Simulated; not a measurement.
SnSSe/SnSSe (1T multilayer), computed twice by G0W0.

The cell holds 6 atoms: 2 Sn, 2 S and 2 Se. Its edges and angles: a = 3.754 Å, b = 3.754 Å, c = 41.200 Å, α = 90.0°, β = 90.0°, γ = 120.0°. Regions: layer 1 (SnSSe), 3 atoms (1 Sn, 1 S and 1 Se); layer 2 (SnSSe), 3 atoms (1 Sn, 1 S and 1 Se). Vacuum lies along c.

```xyz
6
Lattice="3.7538 0.0000 0.0000 -1.8769 3.2509 0.0000 0.0000 0.0000 41.2000" Properties=species:S:1:pos:R:3
Sn    0.0000    0.0000   17.7262
S     0.0000    2.1673   19.1861
Se    1.8769    1.0836   16.1110
Sn    0.0000    0.0000   23.6289
S     0.0000    2.1673   25.0890
Se    1.8769    1.0836   22.0155
```

The structure was relaxed with PBE-D3(BJ). The runs that relaxed it are not among those shown.

The first (start PBE, 6×6×1 mesh, 598 empty bands, screening to 65 eV, PAW set soft_1 files; 4 threads of Arm Neoverse V1, shared host) gave, on its mesh: starting gap 0.81 eV, G0W0 gap 1.63 eV, mean of 1 + 4πα/V (set by the cell height) 3.04, 19 min.

The second changes empty bands from 598 to 246 and screening cutoff (eV) from 65.0 to 36. What does it give?

It gave: starting gap 0.81 eV, G0W0 gap 1.61 eV, mean of 1 + 4πα/V (set by the cell height) 3.07, 3.2 min. The G0W0 gap moves by −0.02 eV, +0.00 eV from the start and −0.02 eV from the correction. Σc changes by +0.29 eV at the valence top and +0.27 eV at the conduction bottom, and Σx − Vxc between them by +0.00 eV.

Limits: not at the basis limit; coarse mesh for a sheet; no spin-orbit coupling.

[Paths, hosts, dates, memory and timing lines, banners, echoed tables and standing remarks are left out of the program output.]

[Logs are printed without paths, hosts, clocks, repeated set-up lines and the standing remarks that a program may print on its own settings, such as how far it seeks lower states.]

[Runs of the session that timed out or met a known fault of the program may be left out.]

[Cells called generated may have been cut or substituted from an entry of the Crystallography Open Database or the Materials Project.]

[Hosts, paths, dates, database ids (printed as entryN), source tags and the programs' standing remarks are cut or masked in the printed files.]
